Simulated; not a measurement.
# What other settings do to the phonons of In2Se (model cell, started as cuprite), part 2 of 2

Aim: a phonon run on In2Se (model cell, started as cuprite) at the usual settings, then tests of other inputs against it.

DFT PBEsol, scalar-relativistic, plane waves, PAW.

So far, highest frequency on the path or at a solved wavevector (cm⁻¹): step 3 (the dispersion) 124.

The structure was built from a prototype and need not be the compound's stable phase.

## 4. Test: finite displacements in the unit cell alone

The change under test: finite displacements in the unit cell alone. Against the base run the input also has a cap on SCF iterations.

Input file input.yaml:

```yaml
crystal:
  lattice:
    - [6.6284302234, 0.0, 0.0]
    - [0.0, 6.6284302234, 0.0]
    - [0.0, 0.0, 6.6284302234]
  atoms:
    - { symbol: Se, position: [0.0, 0.0, 0.0] }
    - { symbol: Se, position: [0.5, 0.5, 0.5] }
    - { symbol: In, position: [0.25, 0.25, 0.25] }
    - { symbol: In, position: [0.75, 0.75, 0.25] }
    - { symbol: In, position: [0.75, 0.25, 0.75] }
    - { symbol: In, position: [0.25, 0.75, 0.75] }
kpoints:
  mp_grid: { grid: [6, 6, 6] }
hamiltonian:
  xc: pbesol
scf:
  occupations: { method: methfessel_paxton, width: 0.2 }
  max_iter: 70
output:
  eigenvalues: true
phonons:
  method: fd
```

Run with:

```sh
> dft run input.yaml --threads 8 --pin off --max-ram 14336MiB --backend cpu --events-out ev --progress --plain --runs-dir out
```

Numbers of over 12 decimals in the logs are rounded to 6 here.

The program printed:

```text
Error: invalid value for `phonons.supercell`: required by the finite-displacement method on a deck with neither qmesh nor qpoints — the diagonal repeat sets the real-space truncation of the force constants; set supercell: [n1, n2, n3], or qmesh: [n1, n2, n3] to solve the wavevectors of that mesh each in its own smallest supercell, or method: dfpt for the supercell-free response
```

Elapsed: 0.02 s, on 8 threads of Arm Neoverse V2, shared host; peak memory 0.031 GiB.

The program refused the input before any cycle.

The program's message: “Error: invalid value for `phonons.supercell`: required by the finite-displacement method on a deck with neither qmesh nor qpoints — the diagonal repeat sets the real-space truncation of the force cons …”

The fault put into the input: finite displacements without a supercell.

## 5. Test: cold smearing 0.2 eV

The change under test: cold smearing 0.2 eV. Smearing changes how the states near the Fermi level or the gap screen a displacement.

input.yaml, the sections that differ from step 4:

```yaml
scf:
  occupations: { method: cold, width: 0.2 }
phonons:
  method: dfpt
  qmesh: [2, 2, 2]
  temperatures: { t_max: 1000, t_step: 50 }
  qpath:
    path:
      - [[0.0, 0.0, 0.0], [0.0, 0.5, 0.0], [0.5, 0.5, 0.0], [0.0, 0.0, 0.0], [0.5, 0.5, 0.5], [0.0, 0.5, 0.0]]
      - [[0.5, 0.5, 0.5], [0.5, 0.5, 0.0]]
    npoints: 10
# crystal, kpoints, hamiltonian, output: as in step 4
```

The program printed:

```text
[...]
Crystal: 6 atoms, lattice volume = 291.227 Å³
Basis set: ecut = 420 eV, 5695 PW (Γ), exchange–correlation on 96×96×96 points (8 copies of the dense FFT grid, shifted against one another)
Bands: 51, of which v1, the nominal top of the filled ones, is band 42 counted from 1 (41 counted from 0)
Symmetry: 48 space group operations
k-points: 20 of 216
[...]
SCF iter   1: F=—  HF=-32947.120423 eV  |F-HF|=—  |Δ(HF+E_count)|=         —  Δρ=5.02e-3  dr2=2.11e-1  ethr=1.77e-3  ⟨swp⟩=7.0  Hψ=3662  notcnv=0
[...]
SCF iter  10: F=-32947.097525 eV  HF=-32947.097525 eV  |F-HF|=7.28e-12  |Δ(HF+E_count)|=  2.18e-11  S|Δr|=    0.00e0  Δρ=2.91e-8  dr2=3.90e-12  ethr=1.00e-12  ⟨swp⟩=12.1  Hψ=4928  notcnv=0
SCF 1 converged in 10 iterations: F = -32947.097525 eV  dr2 = 3.90e-12
[...]
SCF iter   8: F=-32947.097525 eV  HF=-32947.097525 eV  |F-HF|=7.28e-12  |Δ(HF+E_count)|=  2.18e-11  S|Δr|=    0.00e0  Δρ=3.84e-8  dr2=1.82e-12  ethr=1.00e-12  ⟨swp⟩=2.4  Hψ=2026  notcnv=0
SCF 2 converged in 8 iterations: F = -32947.097525 eV  dr2 = 1.82e-12
[...]
SCF converged after 10 iterations
[...]
Free energy (F): -32947.097525 eV
[...]
Internal energy: -32947.149072 eV  (E = F + TS)
E sigma→0 (E₀):  -32947.114708 eV
Entropy (-TS):   0.051547 eV (8.591 meV/atom)
Fermi energy:    3.252882 eV
[...]
--- Band table (eV; the first three rows and the last of 20) ---
  k-point 0: bands = [... 38 lower, 0.4237, 2.9530, 2.9530, 3.3960, 3.3960, 3.3960, 5.3335, 5.3335, ... 5 higher]
  k-point 1: bands = [... 38 lower, 0.7106, 3.0468, 3.1300, 3.2305, 3.2987, 3.2987, 4.9949, 5.3773, ... 5 higher]
  k-point 2: bands = [... 38 lower, 1.3247, 2.7044, 3.1437, 3.1437, 3.3248, 3.6902, 4.3639, 5.2945, ... 5 higher]
  k-point 19: bands = [... 38 lower, 0.3424, 3.2821, 3.2821, 3.2821, 3.7683, 3.7683, 3.7683, 5.7291, ... 5 higher]
[...]
ASR residual: 4.755e-5 → 0.000e0 eV/Å²; symmetrization residual: 2.035e-5 eV/Å²
  ASR residual per site (eV/Å²): 4.75e-5 4.75e-5 2.51e-5 2.51e-5 2.51e-5 2.51e-5
[...]
--- Phonons (arbitrary-q DFPT): 4 irreducible q on the 2×2×2 mesh ---
[...]
interpolated dispersion: 62 rows × 18 modes
[...]
```

Elapsed: 3.2 min, on 8 threads; peak memory 4.3 GiB; 24 min of CPU time.

Numbers from this step:

| Item | Value |
| --- | --- |
| sum-rule residual before enforcement | 4.75e-5 eV/Å² |
| lowest frequency on the path | -136.2 cm⁻¹ |
| highest optical mode at the zone centre (no LO-TO term) | 119 cm⁻¹ |
| lowest optical zone-centre mode | -118.8 cm⁻¹ |
| lowest mode on the q mesh (acoustic modes at Γ apart) | -134.2 cm⁻¹ |

Frequencies (cm⁻¹) solved at each irreducible wavevector; negative means imaginary. Frequencies by wavevector, by row:

```csv
q in reciprocal lattice units,star,mode 1,mode 2,mode 3,mode 4,mode 16,mode 17,mode 18
0 0 0,1,-118.8,-118.8,-118.8,-114.7,37.9,37.9,119
0 0 -0.5,3,-130.3,-130.3,-106.3,-106.3,39.4,79.8,79.8
0 -0.5 -0.5,3,-134.2,-134.2,-109.6,-109.6,38.7,82,82
-0.5 -0.5 -0.5,1,-110.5,-110.5,-110.5,-109.7,42.8,42.8,124.2
```

Patterns of degenerate modes are one choice out of their space. Modes at Γ, with each element's share of the kinetic energy (negative means imaginary):

```csv
mode,frequency (cm⁻¹),symmetry,Se %,In %
1,-118.8,T2g,100,0
2,-118.8,T2g,100,0
3,-118.8,T2g,100,0
4,-114.7,T1u,74,26
5,-114.7,T1u,74,26
6,-114.7,T1u,74,26
7,-74.3,T2u,0,100
8,-74.3,T2u,0,100
9,-74.3,T2u,0,100
10,-64.0,Eu,0,100
11,-64.0,Eu,0,100
12,0.0,acoustic,26,74
13,0.0,acoustic,26,74
14,0.0,acoustic,26,74
15,37.9,T1u,1,99
16,37.9,T1u,1,99
17,37.9,T1u,1,99
18,119.0,A2u,0,100
```

With cold smearing 0.2 eV the modes on the same q mesh, paired by rank, move by up to 33.9 cm⁻¹.

## 6. Outcome

| Property | Result |
| --- | --- |
| highest optical mode at the zone centre (no LO-TO term), base | 119 cm⁻¹ |
| lowest optical zone-centre mode, base | -116 cm⁻¹ |
| highest optical mode at the zone centre (no LO-TO term), cold smearing 0.2 eV | 119 cm⁻¹ |
| lowest optical zone-centre mode, cold smearing 0.2 eV | -119 cm⁻¹ |

**Reading.** With finite displacements in the unit cell alone the run was refused at the start: finite displacements without a supercell. With cold smearing 0.2 eV the modes on the same q mesh, paired by rank, move by up to 33.9 cm⁻¹. The base run itself has imaginary modes: it ran to its end, but the structure is not a minimum. With no gap, or one that is small against the smearing, the frequencies hang on the k mesh and the smearing, most of all near Kohn anomalies. The starting cell was built on a prototype and not taken from a measurement, so the phase need not exist. These are harmonic frequencies at zero temperature: anharmonic shifts, linewidths and thermal expansion are left out.

[Logs are printed without paths, hosts, clocks, repeated set-up lines and the standing remarks that a program may print on its own settings, such as how far it seeks lower states.]

[Hosts, paths, dates, database ids (printed as entryN), source tags and the programs' standing remarks are cut or masked in the printed files.]
